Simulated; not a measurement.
# Gaps and forces of glassy CaAl2SiO6 (160 atoms) up the ladder of functionals, part 3 of 3

Wanted: a ladder of functionals for glassy CaAl2SiO6 (160 atoms) at one geometry.

Kohn-Sham DFT, PBE, PAW (set soft_2), plane waves.

The cell: 32 Al, 16 Ca, 96 O and 16 Si. The quench rate of 20 K/ps is many orders above laboratory rates. The network of bonds at the start is that of the classical potential that made the cell. Only the Γ point is sampled, in a cell whose shortest periodic width is 13 Å.

So far. Step 7 (Functional PBEsol): Forces differ from the reference by 39 meV/Å r.m.s., 3.2 % of their size; the pressure by -3.4 GPa and the gap by -0.091 eV. Step 8 (Functional B3LYP): Forces differ from the reference by 146 meV/Å r.m.s., 12 % of their size; the pressure by -2.6 GPa and the gap by +1.9 eV. It took 1.7 min and 17 cycles; the reference's time can't be set against it, since the two runs asked for unlike analyses.

### Step 9. Other settings

Changed here: scf.occupations.method = "tetrahedron" and scf.occupations.width removed.

This step: Kohn-Sham DFT, PBE, PAW (set soft_2), plane waves.

Input file input.yaml:

```yaml
crystal:
  lattice:
    - [12.5986, 0.0, 0.0]
    - [0.0, 12.5986, 0.0]
    - [0.0, 0.0, 12.5986]
  atoms:
    [... the 160 atom lines of step 2 ...]
kpoints:
  mp_grid: { grid: [1, 1, 1] }
hamiltonian:
  xc: pbe
scf:
  occupations: { method: tetrahedron }
output:
  forces: true
  stress: true
  populations: true
  dos:
    method: { smearing: { sigma: 0.1 } }
    de: 0.1
    projected: { site_lists: { Al: [Al], Ca: [Ca], O: [O], Si: [Si] } }
  eigenvalues: true
```

Started as:

```bash
$ dft run input.yaml --threads 6 --pin off --max-ram 102400MiB --backend cuda --events-out ev --progress --plain --runs-dir out
```

Numbers of over 12 decimals in the logs are rounded to 6 here.

Output:

```text
Warning: scf.occupations.method: one k-point leaves the tetrahedra no width, so the bands are filled by fermi_dirac at 0.0002 eV. In a gap the Fermi level, from which typed energy windows count, stands in the middle, and a product that sums over its own mesh keeps the tetrahedra and counts from the valence top. [...]
[...]
GPU FFT provider: cuFFT
GPU libraries: cuBLAS 13.8.2, cuFFT 12.4.0, cuSOLVER 12.3.4
Crystal: 160 atoms, lattice volume = 1999.709 Å³
Basis set: ecut = 420 eV, 39127 PW (Γ), exchange–correlation on 180×180×180 points (8 copies of the dense FFT grid, shifted against one another)
Bands: 608, of which v1, the nominal top of the filled ones, is band 448 counted from 1 (447 counted from 0)
Symmetry: 1 space group operations
[...]
k-points: 1
[...]
GPU buffer pool allocated for 729000 grid points (all kernels)
[...]
SCF iter   1: F=—  HF=-111127.621415 eV  |F-HF|=—  |Δ(HF+E_count)|=         —  Δρ=2.10e-3  dr2=1.21e-1  ethr=1.77e-3  ⟨swp⟩=7.0  Hψ=2893  notcnv=0  defer=115
[...]
SCF iter   9: F=—  HF=-111127.628465 eV  |F-HF|=—  |Δ(HF+E_count)|=   5.84e-7  Δρ=2.37e-6  dr2=1.19e-7  ethr=1.30e-10  ⟨swp⟩=2.0  Hψ=774  notcnv=0  defer=151
SCF iter  10: F=-111127.628465 eV  HF=-111127.628465 eV  |F-HF|=6.50e-9  |Δ(HF+E_count)|=   7.13e-8  Δρ=1.29e-6  dr2=3.03e-8  ethr=1.12e-11  ⟨swp⟩=16.0  Hψ=3632  notcnv=0
SCF 1 converged in 10 iterations: F = -111127.628465 eV  dr2 = 3.03e-8
[...]
SCF converged after 10 iterations
Free energy (F): -111127.628465 eV
[...]
Internal energy: -111127.628465 eV  (E = F + TS)
E sigma→0 (E₀):  -111127.628465 eV
Fermi energy:    6.993744 eV
[...]
Σ components = -111127.628465   (vs F -111127.628465, Δ=0.00e0)
--- Forces (eV/Å), atoms counted from 1 ---
  atom   1  Al    -1.38173736    -0.28975828    -0.67380716
  atom   2  Al     0.20014335    -1.41798833     1.76764134
  atom   3  Al    -0.29521447    -0.48945672     1.57986955
  atom   4  Al    -2.79746874     0.22729742     0.92083851
[...]
atom 160  Si     0.46916790     1.49103618     0.96275118
  max |Σ_I F_I| component: 1.11e-4 eV/Å
--- Stress (GPa, compression-positive) ---
        7.776271       1.498780       1.891834
        1.498777       6.483029      -1.227036
        1.891826      -1.227028       2.308572
  P = ⅓ Tr σ = 5.5226 GPa (55.226 kbar)
--- Band table (eV) ---
[...]
--- Löwdin populations: 160 sites ---
  site symbol       q [e]
     0     Al      1.7091
     1     Al      1.6907
     2     Al      1.7382
[...]
159     Si      2.2779
  spilling = 0.011976 (of n_electrons = 896.000000)
```

Elapsed: 5.9 s, on 1 × NVIDIA H100 80GB HBM3 with 6 threads of AMD EPYC 7R13 (Zen 3), shared host; peak memory 1.3 GiB.

That memory is the host's; the program planned up to 5.8 GiB on the GPU.

Notices of the run: tetrahedra set aside.

The program set the tetrahedra aside and kept another filling, so they aren't tested. Forces differ from the reference by 0.001 meV/Å r.m.s., 0 % of their size. The change had no effect here: energy, forces and cycles are those of the reference.

### Step 10. The ladder side by side

Differences are against the plane-wave reference (Kohn-Sham DFT, PBE, PAW (set soft_2), plane waves), whose r.m.s. force component is 1.23 eV/Å. Energies are set beside the reference only for runs with its functional, potentials and electron count. Times are for 1 × NVIDIA H100 80GB HBM3 with 6 threads of AMD EPYC 7R13 (Zen 3), shared host. The reference's time includes grids, which some other runs skip.

```tsv
run	Δ force, r.m.s. (meV/Å)	share of r.m.s. force (%)	Δ energy (meV/atom)	Δ pressure (GPa)	Δ gap (eV)	cycles	time	host memory (GiB)	planned on the GPU (GiB)
reference	-	-	-	-	-	10	4.9 s	1.3	5.8
functional HSE06	143	11.6	-	-4.56	1.54	17	93 s	6.9	7
functional r2SCAN (500 eV)	116	9.38	-	-4.56	0.505	10	6 s	1.6	6.9
functional LDA	127	10.3	-	-8.01	-0.167	10	3.8 s	1.3	5.8
functional PBE0	145	11.8	-	-4.66	2.29	18	98 s	6.9	7
functional PBEsol	39.2	3.17	-	-3.42	-0.0907	10	6.1 s	1.3	5.8
functional B3LYP	146	11.8	-	-2.57	1.92	17	1.7 min	6.9	7
scf.occupations.method = "tetrahedron" and scf.occupations.width removed	0.001	0	0	0	0	10	5.9 s	1.3	5.8
```

### Step 11. What the reference run shows

The comparisons rest on this run, so its electronic structure is set out here.

Neighbours are counted within 2.33 Å (O-Al), 2.98 Å (O-Ca), 2.12 Å (O-Si).

Length of the force by element and coordination:

```tsv
element	coordination	atoms	mean length of the force (eV/Å)	spread	least	most
Al	all	32	1.99	0.696	0.722	3.86
Al	4	27	2.00	0.711	0.722	3.86
Al	5	2	1.35	0.490	0.857	1.84
Al	6	3	2.26	0.325	1.94	2.70
Ca	all	16	1.07	0.344	0.444	1.78
Ca	5	3	0.883	0.0988	0.743	0.955
Ca	6	12	1.14	0.369	0.444	1.78
Ca	7	1	0.809	0	0.809	0.809
O	all	96	1.84	0.902	0.286	5.44
O	2	17	1.99	0.748	0.633	3.60
O	3	56	1.77	0.896	0.514	5.44
O	4	23	1.87	1.00	0.286	4.68
Si	all	16	2.97	1.29	0.786	5.28
```

Löwdin charges by element and coordination (they lack the spilled electrons, 0.067 e an atom on average):

```tsv
element	coordination	atoms	mean charge (e)	spread	least	most
Al	all	32	1.28	0.0506	1.18	1.38
Al	4	27	1.28	0.0537	1.18	1.38
Al	5	2	1.30	0.0308	1.27	1.33
Al	6	3	1.26	0.0115	1.25	1.28
Ca	all	16	1.80	0.0151	1.77	1.82
Ca	5	3	1.80	0.0069	1.79	1.81
Ca	6	12	1.80	0.0168	1.77	1.82
Ca	7	1	1.81	0	1.81	1.81
O	all	96	-0.899	0.0787	-1.14	-0.787
O	2	17	-0.843	0.0265	-0.915	-0.787
O	3	56	-0.892	0.0687	-1.09	-0.793
O	4	23	-0.959	0.0882	-1.14	-0.816
Si	all	16	1.71	0.0252	1.67	1.75
```

Density of states as counts of states in windows of 1 eV (from the Fermi level), total and the larger projections:

```tsv
from (eV)	to (eV)	total	O p	Al p
-10	-9	15.8	11.1	0.4
-9	-8	32.1	24.2	1.1
-8	-7	51.6	40.1	3.0
-7	-6	65.6	52.9	5.2
-6	-5	95.8	82.5	5.3
-5	-4	104.1	94.5	3.5
-4	-3	113.4	106.4	2.1
-3	-2	71.1	67.5	1.0
-2	-1	16.0	15.2	0.3
-1	1	0.0	0.0	0.0
1	2	2.0	0.1	0.1
2	3	13.9	1.0	1.6
3	4	50.1	2.9	5.5
4	5	76.3	4.0	8.6
```

The curve was stored every 0.10 eV, coarse against its broadening of 0.08 eV, so these counts are rough.

Between -26 and -10 eV lie 299 more states.

The levels nearest the highest filled one (over half full), pooled over k-points and spins:

```tsv
level less the highest filled one (eV)	occupation
-0.257	2
-0.173	2
-0.109	2
-0.0826	2
-0.0317	2
0	2
3.13	0
3.73	0
3.94	0
4.27	0
4.31	0
4.41	0
```

Valence density in the bc plane at fractional x = 0.086, with atoms of Al and Ca and O and Si within 0.2 Å of it. It is the smooth field of the valence electrons, not physical close to the nuclei.

Values in e/Å³, 13 rows by 16 columns, each cell a mean:
```
0.0 0.4 0.7 0.1 0.1 0.2 0.5 0.7 0.2 0.0 0.0 0.1 1.0 5.0 1.0 0.0
0.2 0.1 0.2 0.1 0.2 1.3 0.8 0.1 0.0 0.0 0.0 0.0 0.2 0.8 0.3 0.4
0.5 0.7 1.0 0.1 0.2 1.0 0.5 0.1 0.0 0.0 0.0 0.0 0.0 0.0 0.1 0.7
0.1 0.2 0.3 0.1 0.0 0.1 0.1 0.1 0.0 0.0 0.3 0.4 0.1 0.1 0.2 0.2
0.0 0.0 0.1 0.5 1.4 0.3 0.3 0.1 0.0 0.1 2.8 3.6 0.3 0.1 0.1 0.1
0.1 0.3 0.3 1.4 3.6 0.5 0.1 0.1 0.0 0.1 0.6 0.7 0.1 0.0 0.0 0.0
0.3 1.0 0.5 0.3 0.2 0.1 0.1 0.3 0.1 0.1 0.1 0.1 0.0 0.0 0.0 0.1
0.6 0.1 0.2 0.3 0.1 0.0 0.2 0.4 0.3 1.1 1.5 0.2 0.0 0.0 0.7 2.7
0.8 0.1 0.1 0.2 0.1 0.1 0.7 1.1 0.3 1.0 1.4 0.2 0.2 0.2 1.0 3.7
0.1 0.2 0.2 0.3 0.1 0.2 2.7 3.7 0.3 0.2 0.4 0.1 0.2 0.1 0.1 0.1
0.0 0.1 0.1 0.1 0.2 0.1 0.3 0.4 0.1 1.7 3.4 0.4 0.1 0.0 0.0 0.0
0.0 0.2 0.4 0.1 0.1 0.1 0.3 0.7 0.2 0.6 0.9 0.1 0.0 0.0 0.0 0.0
0.1 2.1 4.2 0.4 0.0 0.1 1.5 4.8 0.8 0.1 0.1 0.1 0.2 0.4 0.1 0.0
```
Columns run along b (12.6 Å), rows up along c (12.6 Å). Atoms in or near the plane, at fractional coordinates: Al at (0.71, 0.27), Ca at (0.96, 0.37), O at (0.13, 0.03), O at (0.84, 0.95), O at (0.68, 0.64), O at (0.44, 0.27), O at (0.45, 0.03), Si at (0.50, 0.38).

Electrostatic potential energy in the bc plane at fractional x = 0.086, with atoms of Al and Ca and O and Si within 0.2 Å of it. With pseudopotentials it is smooth inside the atoms' cores, unlike the true potential.

Ten even steps from '0' (-35 eV) to '9' (11 eV), each cell a mean:
```
99986799999876556899999999972027999
99999999999851147899999999971017998
78999999999753257999999999998789887
57899999999534789999999999999998764
57886799999867999999999999999998764
78997899999999999999999999999999887
99999999999988888999999999988999999
99999999999987778899998436888899999
99999999757887778999995002888999999
99998776101788889999998546999999999
99986324324899999999999999999999999
99765103789999999999999988888999999
89877546899999988888999988888888888
68899888999999974225777888888887533
26899999999999850001521588889875000
26899887889999861003644677789885100
78998765568998412567887656568987645
89998755568997101699997577668999888
99999877789998646999975566679999999
99999999999998778999710278899999999
99999999999988777899843699999999999
99998899999998877888889999999999999
99951269999999610487789999999999999
99930059999998500388889999998789999
```
Columns run along b (12.6 Å; values clipped at the 3rd and 97th percentile), rows up along c (12.6 Å). Atoms in or near the plane, at fractional coordinates: Al at (0.71, 0.27), Ca at (0.96, 0.37), O at (0.13, 0.03), O at (0.84, 0.95), O at (0.68, 0.64), O at (0.44, 0.27), O at (0.45, 0.03), Si at (0.50, 0.38).

Mean Löwdin charges: Al +1.28, Ca +1.80, O -0.90, Si +1.71 e (they miss 1.2 % of the electrons, so they add up to more than the cell's charge).

### Step 12. Structure statistics

These statistics describe the geometry on which the runs were made.

Density 2.90 g/cm³, 12.50 Å³ an atom.

Pair distribution functions g(r), in bins of 0.2 Å:

```tsv
r (Å)	total	O-O	O-Al	O-Ca	O-Si	Al-Al	Al-Ca
1.40	0.03	0.00	0.00	0.00	0.24	0.00	0.00
1.60	1.86	0.00	2.12	0.00	11.25	0.00	0.00
1.80	2.02	0.00	7.83	0.00	1.21	0.00	0.00
2.00	0.21	0.00	0.87	0.00	0.00	0.00	0.00
2.20	0.14	0.00	0.22	0.71	0.00	0.00	0.00
2.40	0.63	0.26	0.08	4.28	0.00	0.00	0.00
2.60	1.33	2.86	0.16	2.05	0.00	0.45	0.00
2.80	1.23	2.74	0.23	0.89	0.07	1.18	0.77
3.00	0.97	1.41	0.32	0.12	0.34	2.62	1.88
3.20	1.10	1.04	0.61	0.51	0.30	2.87	1.83
3.40	0.94	0.87	0.73	0.58	1.12	2.15	1.35
3.60	1.02	0.61	1.33	0.72	1.41	0.72	2.79
3.80	1.04	0.70	1.49	1.00	1.36	0.42	1.72
4.00	0.97	0.56	1.30	0.99	1.88	0.58	0.59
4.20	1.06	0.64	1.67	1.35	1.34	0.45	0.54
4.40	1.08	0.80	1.60	1.20	1.34	0.39	0.73
4.60	1.00	1.03	0.91	1.16	1.08	1.10	0.37
4.80	1.02	1.23	0.88	1.24	0.70	0.61	0.74
5.00	1.08	1.28	0.83	1.31	0.87	0.82	0.81
5.20	0.99	1.39	0.68	0.83	0.59	1.14	0.74
5.40	0.93	1.18	0.67	0.84	0.71	1.22	0.63
5.60	0.92	1.04	0.72	0.63	0.94	1.54	0.89
5.80	0.97	1.03	0.78	0.80	1.06	0.97	1.47
6.00	1.02	0.84	1.11	0.92	1.05	1.33	1.84
6.20	0.97	0.81	1.27	0.93	0.96	0.69	1.17
```

Bonds by pair of elements; cutoffs follow the first minimum of g(r), held within bounds set by covalent radii, and pairs that aren't listed don't count as bonded:

```tsv
pair A-B	cutoff (Å)	bonds	mean length (Å)	spread (Å)	shortest (Å)	B about A	A about B
O-Al	2.33	136	1.80	0.109	1.65	1.42	4.25
O-Ca	2.98	94	2.48	0.157	2.22	0.979	5.88
O-Si	2.12	64	1.62	0.06	1.49	0.667	4
```

How many atoms have how many bonded neighbours:

```tsv
element	mean	2	3	4	5	6	7
Al	4.25	0	0	27	2	3	0
Ca	5.88	0	0	0	3	12	1
O	3.06	17	56	23	0	0	0
Si	4	0	0	16	0	0	0
```

Oxygen atoms by the number of network formers (Si, P, Ge, B, Al, As, Ga) bound to them:

```tsv
network formers bound to O	O atoms	per cent
0	0	0
1	12	12.5
2	65	67.7
3	18	18.8
4	1	1
```

Network units: each former by its oxygen neighbours and how many of them bridge to another former:

```tsv
former	O neighbours	bridging O	atoms
Si	4	3	5
Si	4	4	11
Al	4	2	1
Al	4	3	5
Al	4	4	21
Al	5	5	2
Al	6	6	3
```

Rings of the network by King's shortest-path rule, up to 12 atoms, one path for each pair of neighbours; H, halogens, alkali and alkaline-earth atoms are left out, and the last column divides by all other atoms, bonded or not:

```tsv
ring size (atoms)	rings	per network atom
4	9	0.062
6	17	0.118
8	35	0.243
10	26	0.181
12	33	0.229
```

First main peaks of g(r), for some of the pairs, lie near 2.7 Å (O-O), 1.8 Å (O-Al), 2.4 Å (O-Ca), 1.6 Å (O-Si) and 3.2 Å (Al-Al). With the cutoffs above, 84 % of Al atoms have 4, 75 % of Ca atoms have 6, 58 % of O atoms have 3 and all Si atoms have 4 bonded neighbours. 68 % of the oxygens bridge two formers (Si and Al) and 12 % are non-bridging; 19 % join three; 1 % join four. The commonest Al unit has 4 oxygens, 4 of them shared with other formers (21 of 32 atoms). Rings of 8 atoms are the most common (29 % of those counted); sizes run from 4 to 12, where the search stops.

The surroundings of Al21, which has 5 bonded neighbours where the commonest count for Al is 4, nearest first, numbered as they follow in the input and with coordinates relative to it.

```tsv
atom	x	y	z	distance (Å)	bonds	Löwdin charge (e)	Fx	Fy	Fz (eV/Å)
Al21	0.00	0.00	0.00	0.00	5	1.27	-0.64	-0.16	0.55
O133	-0.88	-1.56	-0.08	1.79	3	-0.93	-0.83	0.64	0.33
O130	1.05	-0.11	1.53	1.86	3	-0.80	0.85	0.13	1.21
O57	-1.29	1.07	0.93	1.92	3	-0.96	-1.06	-2.41	-0.61
O75	-0.20	1.02	-1.67	1.97	3	-0.79	1.47	-1.78	1.39
O82	1.81	-0.09	-0.81	1.98	4	-0.82	-1.86	1.53	0.96
O74	0.91	2.30	0.43	2.51	4	-0.89	0.92	0.77	-0.76
Al13	2.37	1.17	0.76	2.75	6	1.26	1.25	-1.49	1.88
Al29	1.58	1.65	-1.64	2.81	6	1.25	0.74	0.20	-1.79
Al14	-0.49	2.43	1.51	2.90	4	1.31	0.69	-1.02	-0.10
```

The column of bonds counts only the pairs O-Al within 2.33 Å, O-Ca within 2.98 Å, O-Si within 2.12 Å; other neighbours, such as metal atoms beside each other in a compound, aren't counted, and periodic images can show an atom twice.

### Step 13. What came out

```yaml
free_energy_per_atom: -694.5477 eV/atom
pressure: 5.523 GPa
r_m_s_force_component: 1.234 eV/Å
spacing_of_highest_filled_and_lowest_empty_level: 3.131 eV
wall_time_of_the_8_dft_runs: 5.4 min
```

**Reading.** In order of size, the gap is 2.96 eV (LDA), 3.04 eV (PBEsol), 3.13 eV (PBE), 3.64 eV (r2SCAN), 4.67 eV (HSE06), 5.05 eV (B3LYP) and 5.42 eV (PBE0). Scf.occupations.method = "tetrahedron" and scf.occupations.width removed had no effect here: forces stay within 0.002 meV/Å and the energy within 0.002 meV/atom. Among the changes of functional, dispersion, potentials or spin set against this reference, functional B3LYP moves the forces most, by 146 meV/Å r.m.s. (12 %). The gap changes by +1.54 eV with HSE06.

Between filled and empty levels lie 3.13 eV (at Γ alone); a semilocal functional tends to put such gaps too low. In a disordered cell it changes from sample to sample, and tail or defect levels can set it. With the cutoffs above, 84 % of Al atoms have 4, 75 % of Ca atoms have 6, 58 % of O atoms have 3 and all Si atoms have 4 bonded neighbours. 68 % of the oxygens bridge two formers (Si and Al) and 12 % are non-bridging; 19 % join three; 1 % join four.

What to keep in mind: The force components of 1.2 eV/Å r.m.s. come partly from thermal motion and partly from the difference between the classical potential and DFT. The stress is far from hydrostatic: its diagonal is 7.8, 6.5, 2.3 GPa, compression counted positive. The pressure of 5.5 GPa is that of one thermal frame, in which the classical model's bond lengths enter as well as the volume, without the kinetic term.

Against the measurements quoted at the start:

```tsv
quantity	measured	this cell	difference	method of the measurement
nearest Si–O distance	1.6 Å	1.61 Å	+0.6 %	high-energy XRD, Gaussian fit to PDF
nearest Al–O distance	1.75 Å	1.77 Å	+1.1 %	high-energy XRD, Gaussian fit to PDF
number of O about Al	3.95	4.25	+7.6 %	high-energy XRD, Gaussian fit to PDF
nearest Ca–O distance	2.34 Å	2.4 Å	+2.6 %	high-energy XRD, Gaussian fit to PDF
number of O about Ca	5.3	5.88	+10.8 %	high-energy XRD, Gaussian fit to PDF
```

The cell differs from the measured distances by up to 2.6 % and neighbour counts by up to 10.8 %. Distances of this cell are positions of the first main peak of g(r), or bond means where the peak is narrow; means over all bonds within a cutoff lie farther out for broad shells. The network comes from the model that made the cell; DFT did not move the atoms, so distances and counts test that model. Our coordination numbers hang on a cutoff, and experiments count neighbours in their own ways.

[Logs are printed without paths, hosts, clocks, repeated set-up lines and the standing remarks that a program may print on its own settings, such as how far it seeks lower states.]

[Hosts, paths, dates, database ids (printed as entryN), source tags and the programs' standing remarks are cut or masked in the printed files.]
